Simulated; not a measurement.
# 1T-IrO2 monolayer in a perpendicular field

Wanted: the out-of-plane response of the 1T-IrO2 monolayer. A positive field points along +c.

Calculated with an electronic-structure code; plane-wave DFT, PBE-D3(BJ), built-in PAW, in the first sound run; inputs show where later runs differ.

## (1) Starting point

The cell holds 3 atoms: 2 O and 1 Ir. Cell: a = 2.810 Å, b = 2.810 Å, c = 35.361 Å, α = 90.0°, β = 90.0°, γ = 120.0°. Vacuum lies along c.

## (2) Relaxing the slab

The starting cell is a guess, so the in-plane lattice and the atoms are relaxed first, with the slab cut off from its images along the normal.

File input.yaml:

```yaml
crystal:
  lattice:
    - [2.809607, 0.0, 0.0]
    - [-1.4048035, 2.4331910367, 0.0]
    - [0.0, 0.0, 35.3608367219]
  atoms:
    - { symbol: O, position: [0.6666666667, 0.3333333333, 0.4694459051] }
    - { symbol: Ir, position: [0.0, 0.0, 0.5], spin: 1.0 }
    - { symbol: O, position: [0.3333333333, 0.6666666667, 0.5305540949] }
  periodic: [true, true, false]
magnetization:
  spin_polarized: true
kpoints:
  mp_grid: { grid: [12, 12, 1] }
hamiltonian:
  xc: pbe
  dispersion: d3bj
scf:
  occupations: { method: fermi_dirac, width: 0.05 }
  convergence: { dr2_threshold: 1.0e-09 }
relax:
  f_tol: 0.004
  max_steps: 90
  cell: {}
output:
  write_potential: true
  write_density: true
  volumetric_format: npy
```

Started as:

```bash
$ dft run input.yaml --threads 2 --pin off --max-ram 3072MiB --backend cpu --events-out ev --progress --plain --runs-dir out
```

Numbers of over 12 decimals in the logs are rounded to 6 here.

What it wrote:

```text
Warning: relax.cell: scf.convergence.dr2_threshold = 1e-9 eV is looser than the 2.02859027821e-10 eV advised for a relaxation that steers and ends on the stress (1e-10 eV for each atom of the cell: 3, times the square of relax.cell.stress_2d_tol = 0.05 N/m over 12.2 Å (the atoms' height at the walk's start and 5 Å past either face), 4.112e-2 GPa, over a crystal's default 0.05). What an SCF threshold leaves in a stress goes as its square root, and in the free energy as the threshold itself, and one threshold admits the most on a small cell: [figures from the program's tests cut] Set scf.convergence.dr2_threshold to 2.02859027821e-10 eV or tighter. [rest of the remark cut]
Engine: dft, x86_64-unknown-linux-gnu
Pseudopotentials: kind: paw
Pseudopotential: O, paw, valence charge 6, recommended cutoff 420 eV (normal), O.paw
Pseudopotential: Ir, paw, valence charge 17, recommended cutoff 420 eV (normal), Ir.paw
Functional definition: PBE
  parameter kappa = 0.804
  parameter beta = 0.066725
  exchange = pbe_x(kappa = kappa, mu = beta*pi^2/3)
  correlation = pbe_c(beta = beta)
Crystal: 3 atoms, lattice volume = 241.738 Å³
Basis set: ecut = 420 eV, 4763 PW (Γ), exchange–correlation on 40×40×480 points (8 copies of the dense FFT grid, shifted against one another)
Bands: 19, of which v1, the nominal top of the filled ones, is band 15 counted from 1 (14 counted from 0)
Symmetry: 12 space group operations
Space group: P-3m1 (ITA 164), of the structure as read, at distance tolerance 6.2e-5 Å
Magnetic group: BNS 164.85 (UNI 1315), of the structure as read, at distance tolerance 6.2e-5 Å
k-points: 19 of 144
Non-local potential: O, projectors of the file, l = 0: 2, l = 1: 2, l = 2: 1
Non-local potential: Ir, projectors of the file, l = 0: 3, l = 1: 2, l = 2: 2, l = 3: 1
PAW form: soft (Blöchl's): semilocal exchange-correlation on the pseudo side does not see the compensation charge
PAW one-centre angular grid: O, 110 points (default); XC on 64 Gauss nodes
PAW one-centre angular grid: Ir, 590 points (default); XC on 64 Gauss nodes
Initial density: superposition of atomic densities (neutral atoms: chi_scale 0, normalization atom)
Starting moments: Σ|m| = 1 μB on 1 of 3 sites
Initial wavefunctions: pseudopotential atomic-orbital guess
Functional: x = pbe(κ = 0.804, μ = 0.219515), c = pbe(β = 0.066725)
SCF iter   1: F=—  HF=-13067.941546 eV  |F-HF|=—  |Δ(HF+E_count)|=         —  Δρ=3.41e-2 (↑3.41e-2 ↓2.96e-2)  dr2=8.32e0  dr2_m=4.79e-2  M=0.946 μB ∫|m|=0.946 μB  β_m=0.30  ethr=3.10e-3  ⟨swp⟩=13.6  Hψ=6538  notcnv=0
Mixer restart at iter 1: flushing history
preconditioner: auto → LDOS  [metal: Δε(μ)=0.012 eV  Ē_g=13.966 eV  σ=0.050 eV  W_gap=0.06  n_scr=20 (ndim 8)  ℏωp=10.9 eV  f_vac=0.846  D(μ)=1.59/eV (n_scr^D=12)]
spin=Collinear: LDOS preconditioning applied to the charge; magnetization (m = ρ↑ − ρ↓) channel mixes plain (no charge-response kernel on spin).
SCF iter   2: F=—  HF=-13066.886724 eV  |F-HF|=—  |Δ(HF+E_count)|=    1.05e0  Δρ=2.19e-2 (↑2.19e-2 ↓1.81e-2)  dr2=3.57e0  dr2_m=3.07e-2  M=0.988 μB ∫|m|=0.988 μB  β_m=0.55  ethr=3.10e-3  ⟨swp⟩=3.6  Hψ=1833  notcnv=0
SCF iter   3: F=—  HF=-13066.105043 eV  |F-HF|=—  |Δ(HF+E_count)|=   7.82e-1  Δρ=4.51e-3 (↑3.11e-3 ↓4.51e-3)  dr2=2.48e-2  dr2_m=1.51e-2  M=0.999 μB ∫|m|=1.002 μB  β_m=0.67  ethr=3.10e-3  ⟨swp⟩=4.5  Hψ=1823  notcnv=0
SCF iter   4: F=—  HF=-13066.152151 eV  |F-HF|=—  |Δ(HF+E_count)|=         —  Δρ=2.03e-3 (↑1.02e-3 ↓2.03e-3)  dr2=2.26e-3  dr2_m=4.32e-3  M=0.991 μB ∫|m|=0.995 μB  β_m=0.67  ethr=8.55e-5  ⟨swp⟩=6.1  Hψ=2569  notcnv=0
SCF iter   5: F=—  HF=-13066.154064 eV  |F-HF|=—  |Δ(HF+E_count)|=   1.91e-3  Δρ=7.10e-4 (↑4.22e-4 ↓7.10e-4)  dr2=1.72e-4  dr2_m=6.32e-4  M=0.991 μB ∫|m|=0.995 μB  β_m=0.83  ethr=7.80e-6  ⟨swp⟩=4.5  Hψ=1881  notcnv=0
SCF iter   6: F=—  HF=-13066.154484 eV  |F-HF|=—  |Δ(HF+E_count)|=   4.21e-4  Δρ=1.39e-4 (↑1.39e-4 ↓6.73e-5)  dr2=6.94e-5  dr2_m=8.56e-6  M=0.991 μB ∫|m|=0.996 μB  β_m=0.80  ethr=5.93e-7  ⟨swp⟩=3.9  Hψ=2116  notcnv=0
SCF iter   7: F=—  HF=-13066.154514 eV  |F-HF|=—  |Δ(HF+E_count)|=   3.00e-5  Δρ=6.35e-5 (↑6.35e-5 ↓4.67e-5)  dr2=2.42e-5  dr2_m=4.43e-7  M=0.991 μB ∫|m|=0.996 μB  β_m=0.69  ethr=2.39e-7  ⟨swp⟩=3.4  Hψ=1651  notcnv=0
SCF iter   8: F=—  HF=-13066.154512 eV  |F-HF|=—  |Δ(HF+E_count)|=   1.99e-6  Δρ=2.76e-5 (↑2.76e-5 ↓2.60e-5)  dr2=6.69e-6  dr2_m=4.75e-8  M=0.991 μB ∫|m|=0.996 μB  β_m=0.70  ethr=8.34e-8  ⟨swp⟩=3.2  Hψ=1400  notcnv=0
SCF iter   9: F=—  HF=-13066.154514 eV  |F-HF|=—  |Δ(HF+E_count)|=   1.87e-6  Δρ=6.60e-6 (↑5.07e-6 ↓6.60e-6)  dr2=1.99e-7  dr2_m=7.98e-9  M=0.991 μB ∫|m|=0.996 μB  β_m=0.67  ethr=2.31e-8  ⟨swp⟩=3.7  Hψ=1615  notcnv=0
SCF iter  10: F=—  HF=-13066.154514 eV  |F-HF|=—  |Δ(HF+E_count)|=   2.93e-7  Δρ=1.26e-6 (↑1.26e-6 ↓1.13e-6)  dr2=5.34e-9  dr2_m=8.94e-10  M=0.991 μB ∫|m|=0.996 μB  β_m=0.75  ethr=6.87e-10  ⟨swp⟩=3.5  Hψ=1733  notcnv=0
SCF iter  11: F=—  HF=-13066.154515 eV  |F-HF|=—  |Δ(HF+E_count)|=   7.56e-8  Δρ=3.39e-7 (↑2.88e-7 ↓3.39e-7)  dr2=4.52e-10  dr2_m=9.60e-11  M=0.991 μB ∫|m|=0.996 μB  β_m=0.76  ethr=1.84e-11  ⟨swp⟩=3.6  Hψ=1759  notcnv=0
SCF iter  12: F=-13066.154515 eV  HF=-13066.154515 eV  |F-HF|=4.00e-10  |Δ(HF+E_count)|=   2.50e-8  Δρ=8.52e-8 (↑8.52e-8 ↓7.44e-8)  dr2=3.06e-11  dr2_m=2.40e-12  M=0.991 μB ∫|m|=0.996 μB  ethr=1.56e-12  ⟨swp⟩=9.0  Hψ=6215  notcnv=0
SCF 1 converged in 12 iterations: F = -13066.154515 eV  dr2 = 3.06e-11
  greatest PAW one-centre occupation: 1.000 electrons in one spin orbital (limit 2), on the Ir atom at site 1 (counted from 0), in its partial waves of l = 1
relax step   1: F+E_penalty+E_count = -13066.15451458 eV  Δ(F+E_penalty+E_count) = +0.000e0 eV  max|allowed force component| = 2.279e0 eV/Å  Δτ_max = 0.0000 Å  P = +27.894 N/m  Ω = 241.738 Å³  fix = [c, alpha, beta]  reactions: c +0.000 N/m  (12 SCF iters, accepted)
Crystal: 3 atoms, lattice volume = 265.950 Å³
Basis set: ecut = 420 eV, 5111 PW (Γ), exchange–correlation on 40×40×480 points (8 copies of the dense FFT grid, shifted against one another)
Initial density: handed on by an earlier stage of this run
Starting moments: Σ|m| = 1 μB on 1 of 3 sites; this step starts from the density that it was given
Initial wavefunctions: those handed on with the density
iter 1 solved again at ethr=3.28e-4 eV; its pass at ethr=3.10e-3 eV (dr2=9.51e-2 eV) is discarded
SCF iter   1: F=—  HF=-13066.759423 eV  |F-HF|=—  |Δ(HF+E_count)|=         —  Δρ=3.66e-3 (↑3.61e-3 ↓3.66e-3)  dr2=9.52e-2  dr2_m=2.32e-3  M=0.973 μB ∫|m|=0.980 μB  β_m=0.30  ethr=3.28e-4  ⟨swp⟩=3.0  Hψ=6323  notcnv=0
[...]
relax step   8: F+E_penalty+E_count = -13067.27236037 eV  Δ(F+E_penalty+E_count) = -1.145e-1 eV  max|allowed force component| = 9.157e-3 eV/Å  Δτ_max = 0.0000 Å  P = +2.393 N/m  Ω = 294.133 Å³  fix = [c, alpha, beta]  reactions: c +0.000 N/m  stress off target by 2.39e0 N/m on what of the cell is left free  SCF on the basis re-selected at this cell (its energy is not comparable with the rows above)  (8 SCF iters)
relax step   9: F+E_penalty+E_count = -13067.28275137 eV  Δ(F+E_penalty+E_count) = -1.039e-2 eV  max|allowed force component| = 3.653e-2 eV/Å  Δτ_max = 0.0151 Å  P = +0.450 N/m  Ω = 299.325 Å³  energy of the carried Pulay correction = -2.975e-3 eV  fix = [c, alpha, beta]  reactions: c +0.000 N/m  (11 SCF iters, accepted)
relax step  10: F+E_penalty+E_count = -13067.28265575 eV  Δ(F+E_penalty+E_count) = +9.562e-5 eV  max|allowed force component| = 3.449e-4 eV/Å  Δτ_max = 0.0086 Å  P = +0.007 N/m  Ω = 301.106 Å³  energy of the carried Pulay correction = -4.098e-3 eV  fix = [c, alpha, beta]  reactions: c +0.000 N/m  (9 SCF iters, accepted)
iter 1 solved again at ethr=9.91e-8 eV; its pass at ethr=3.10e-3 eV (dr2=2.87e-5 eV) is discarded
SCF iter   1: F=—  HF=-13067.285397 eV  |F-HF|=—  |Δ(HF+E_count)|=         —  Δρ=5.39e-5 (↑5.39e-5 ↓5.39e-5)  dr2=4.68e-6  dr2_m=2.54e-12  M=-0.000 μB ∫|m|=0.000 μB  β_m=0.65  ethr=9.91e-8  ⟨swp⟩=6.8  Hψ=9594  notcnv=0
preconditioner: auto → LDOS  [metal: Δε(μ)=0.009 eV  Ē_g=11.948 eV  σ=0.050 eV  W_gap=0.05  n_scr=18 (ndim 8)  ℏωp=9.8 eV  f_vac=0.861  D(μ)=3.41/eV (n_scr^D=16)]
spin=Collinear: LDOS preconditioning applied to the charge; magnetization (m = ρ↑ − ρ↓) channel mixes plain (no charge-response kernel on spin).
SCF iter   2: F=—  HF=-13067.286471 eV  |F-HF|=—  |Δ(HF+E_count)|=   1.07e-3  Δρ=1.77e-5 (↑1.77e-5 ↓1.77e-5)  dr2=4.11e-7  dr2_m=8.56e-13  M=-0.000 μB ∫|m|=0.000 μB  β_m=0.58  ethr=1.61e-8  ⟨swp⟩=3.1  Hψ=1568  notcnv=0
SCF iter   3: F=—  HF=-13067.286770 eV  |F-HF|=—  |Δ(HF+E_count)|=   2.99e-4  Δρ=4.14e-6 (↑4.14e-6 ↓4.14e-6)  dr2=3.94e-8  dr2_m=1.08e-13  M=-0.000 μB ∫|m|=0.000 μB  β_m=0.73  ethr=1.42e-9  ⟨swp⟩=3.6  Hψ=1822  notcnv=0
SCF iter   4: F=—  HF=-13067.286805 eV  |F-HF|=—  |Δ(HF+E_count)|=   3.47e-5  Δρ=6.12e-7 (↑6.09e-7 ↓6.12e-7)  dr2=1.93e-9  dr2_m=2.27e-14  M=-0.000 μB ∫|m|=0.000 μB  β_m=0.76  ethr=1.36e-10  ⟨swp⟩=4.0  Hψ=1701  notcnv=0
iter 5 met the thresholds in force, and the SCF goes on: an eigenvalue changes by 1.78 meV, over its tolerance of 0.05 meV (output.eigenvalues, Limitations)
SCF iter   5: F=-13067.286806 eV  HF=-13067.286806 eV  |F-HF|=1.79e-7  |Δ(HF+E_count)|=   1.45e-6  Δρ=2.22e-7 (↑2.21e-7 ↓2.22e-7)  dr2=4.81e-10  dr2_m=6.29e-15  M=-0.000 μB ∫|m|=0.000 μB  β_m=0.88  ethr=3.45e-12  ⟨swp⟩=17.7  Hψ=6997  notcnv=0
SCF iter   6: F=-13067.286806 eV  HF=-13067.286806 eV  |F-HF|=5.20e-10  |Δ(HF+E_count)|=   1.79e-7  Δρ=4.50e-8 (↑4.45e-8 ↓4.50e-8)  dr2=1.96e-11  dr2_m=1.66e-15  M=-0.000 μB ∫|m|=0.000 μB  ethr=1.66e-12  ⟨swp⟩=10.8  Hψ=5461  notcnv=0
the starting moments were not kept: the SCF closed with an absolute magnetisation of 4.5e-7 μB, where they sum to 1 μB in size (1 site). That is at most 0.1 of that sum. Measured as dr2_m measures the in/out step, that magnetisation stands 6.5e-14 eV from none, at or under the dr2_threshold of 1.0e-9 eV: it is no larger than a step whose dr2_m would equal this threshold.
SCF 11 converged in 6 iterations: F = -13067.286806 eV  dr2 = 1.96e-11
relax step  11: F+E_penalty+E_count = -13067.28680644 eV  Δ(F+E_penalty+E_count) = -4.151e-3 eV  max|allowed force component| = 8.267e-4 eV/Å  Δτ_max = 0.0000 Å  P = +0.031 N/m  Ω = 301.106 Å³  fix = [c, alpha, beta]  reactions: c +0.000 N/m  stress off target by 3.09e-2 N/m on what of the cell is left free  SCF on the basis re-selected at this cell (its energy is not comparable with the rows above)  (6 SCF iters)
basis re-selected at this cell: Δ(F+E_penalty+E_count) = -4.151e-3 eV, ΔP = +0.024 N/m vs the last step (what re-selecting the basis moved, of the pressure what is left beyond the Pulay correction that the steps carried, after the strain that the cell walked since its last selection, with what the two solves' SCF thresholds leave and, on support functions, any second-order correction that the steps lacked; it is no m [...]
WARN: The output density's exchange-correlation potential varies sharply where the density is thin. Do not read a vacuum level from v_tot or v_xc, or from such a field of the output density. On a cell that repeats whose density bears no net charge and no dipole along the vacuum's axis use v_es (v_loc + v_h of the components); under efield.dipole_correction with no amplitude use v_es + v_field, which holds any externa [...]
SCF converged after 6 iterations
an eigenvalue changed by more than its tolerance at an iteration that met the thresholds in force, so the SCF went on 1 time: the last check found none over its tolerance
Magnetization: -0.0000 μB (14.5000 up, 14.5000 down)
Absolute magnetization: 0.0000 μB (∫|ρ↑−ρ↓|, with the PAW one-centre terms)
Spin contamination: 0.0000 ħ² per cell (⟨S²⟩ above its minimum at these occupations)
Per-site moments (μB) at R_I (Å): [(-7.708205865898954e-8, 0.833790), (-2.0317159272405066e-7, 0.833790), (-7.708205861315324e-8, 0.833790)]
Free energy (F): -13067.286806 eV
Harris-Foulkes:  -13067.286806 eV  (|F-HF|=5.20e-10)
Internal energy: -13067.260825 eV  (E = F + TS)
E sigma→0 (E₀):  -13067.273816 eV
Entropy (-TS):   -0.025982 eV (-8.661 meV/atom)
Fermi energy:    -6.323437 eV
--- Per-component energies (eV) ---
  E_band       = -810.605409
  E_kinetic    = 968.886322
  E_local      = -73488.729070  (includes V_loc(G=0)·N_el)
  E_nonlocal   = 169.695621
  E_hartree    = 36162.776523
  E_xc         = -412.232067
  E_vxc        = -483.957884  (∫ρ·V_xc dr)
  E_paw        = -9538.704968  (= ΣΔE_a)
  E_vpaw       = -302.058625  (= ΣTr[D̂ρ^β])
  E_aug_tail   = 0.004943  (compensation charges beyond the density's cutoff)
  E_ewald      = 33071.419651
  E_disp       = -0.377778  (pairwise vdW)
  E_smearing   = -0.025982  (= −TS)
  E_closure    = -0.000000  (closes the sum)
  Σ components = -13067.286806   (vs F -13067.286806, Δ=0.00e0)
--- Forces (eV/Å), atoms counted from 1 ---
  atom   1  O     -0.00000000     0.00000000    -0.00082671
  atom   2  Ir    -0.00000000    -0.00000000     0.00000000
  atom   3  O      0.00000000    -0.00000000     0.00082671
  max |Σ_I F_I| component: 9.25e-18 eV/Å
--- 2D stress c σ (N/m, compression-positive) ---
        0.030863      -0.000000      -0.000000
        0.000000       0.030863      -0.000000
       -0.000000      -0.000000       0.000000
  P = ½ c Tr σ = 0.0309 N/m
--- Band table (eV; the first three rows and the last of 38) ---
  k-point 0 ↑: bands = [... 11 lower, -9.2644, -8.2646, -8.2646, -5.8382, -1.9328, -1.9328, -1.6667, -0.5200]
  k-point 1 ↑: bands = [... 11 lower, -9.2723, -7.9104, -7.9067, -5.8022, -2.2717, -2.0171, -1.4388, -0.3332]
  k-point 2 ↑: bands = [... 11 lower, -9.1321, -7.4830, -7.3898, -5.8287, -2.9449, -2.2157, -0.7962, 0.1025]
  k-point 18 ↓: bands = [... 11 lower, -9.9168, -8.0590, -6.3609, -6.3609, -3.3648, -3.3648, 4.1276, 4.2550]
  the weakly bound empty levels are not read free of the cell's end (no_gap_told)
--- Relaxed structure (9 steps of the walk, 8 accepted, 2 SCFs on fresh bases) ---
  F+E_penalty+E_count = -13067.28680644 eV   max|allowed force component| = 8.267e-4 eV/Å   (the final SCF, on the basis selected at the relaxed cell)
  cell:  # Å, volume = 301.1055 Å³
    - [3.135688, 0, 0]
    - [-1.567844, 2.715585, 0]
    - [0, 0, 35.3608367219]
  atoms:
    - { symbol: O, position: [0.666667, 0.333333, 0.474577] }
    - { symbol: Ir, position: [0, 0, 0.500000] }
    - { symbol: O, position: [0.333333, 0.666667, 0.525423] }
```

Wall time 72 s (2 threads of AMD EPYC 7B13 (Zen 3), shared host); peak memory 0.69 GiB; 2.3 min of CPU time.

The steps of the relaxation:

```tsv
step	energy less that of the first step (eV)	largest force component (eV/Å)	volume (Å³)
1	0.0000	2.2790	241.74
2	-0.7131	0.0519	265.95
3	-0.9574	0.7557	288.88
4	-0.9422	0.0260	306.31
5	-1.0009	0.1460	295.21
6	-1.0029	0.0317	294.64
7	-1.0033	0.0014	294.13
8*	-1.1178	0.0092	294.13
9	-1.1282	0.0365	299.32
10	-1.1281	0.0003	301.11
11*	-1.1323	0.0008	301.11
```

Relaxation steps marked * repeat the geometry before them on a plane-wave basis chosen anew for their cell, so energy and pressure can jump there. Relaxation step 4 was tried and not accepted.

Forces are held to the 12 operations that the run works with; a distortion that breaks them can't arise in this run.

```tsv
cell as run	before	after	change
a (Å)	2.810	3.136	+11.6 %
b (Å)	2.810	3.136	+11.6 %
```

The atoms that moved most (Å, along periodic axes as changes of fractional coordinates times the final cell, across vacuum about the mean position):

```tsv
atom	dx	dy	dz	length
O1	0.000	0.000	0.181	0.181
O3	0.000	0.000	-0.181	0.181
```

Final coordinates:

```cif
data_structure
_symmetry_space_group_name_H-M 'P 1'
_symmetry_Int_Tables_number 1
_cell_length_a 3.1357
_cell_length_b 3.1357
_cell_length_c 35.3608
_cell_angle_alpha 90.000
_cell_angle_beta 90.000
_cell_angle_gamma 120.000
_cell_volume 301.11
loop_
_atom_site_label
_atom_site_type_symbol
_atom_site_fract_x
_atom_site_fract_y
_atom_site_fract_z
_atom_site_occupancy
O1 O 0.66667 0.33333 0.47458 1
Ir2 Ir 0.00000 0.00000 0.50000 1
O3 O 0.33333 0.66667 0.52542 1
```

This step gave:

```
energy at zero smearing : -13067.2738 eV
```

The lattice constant a goes from 2.810 to 3.136 Å.

[end of part 1 of 3]

[Logs are printed without paths, hosts, clocks, repeated set-up lines and the standing remarks that a program may print on its own settings, such as how far it seeks lower states.]

[Hosts, paths, dates, database ids (printed as entryN), source tags and the programs' standing remarks are cut or masked in the printed files.]

[Maps of the electrostatic potential energy from the program leave out the sawtooth potential of an applied field or a dipole correction, so their vacuum need not be flat; planar profiles and work functions include it.]
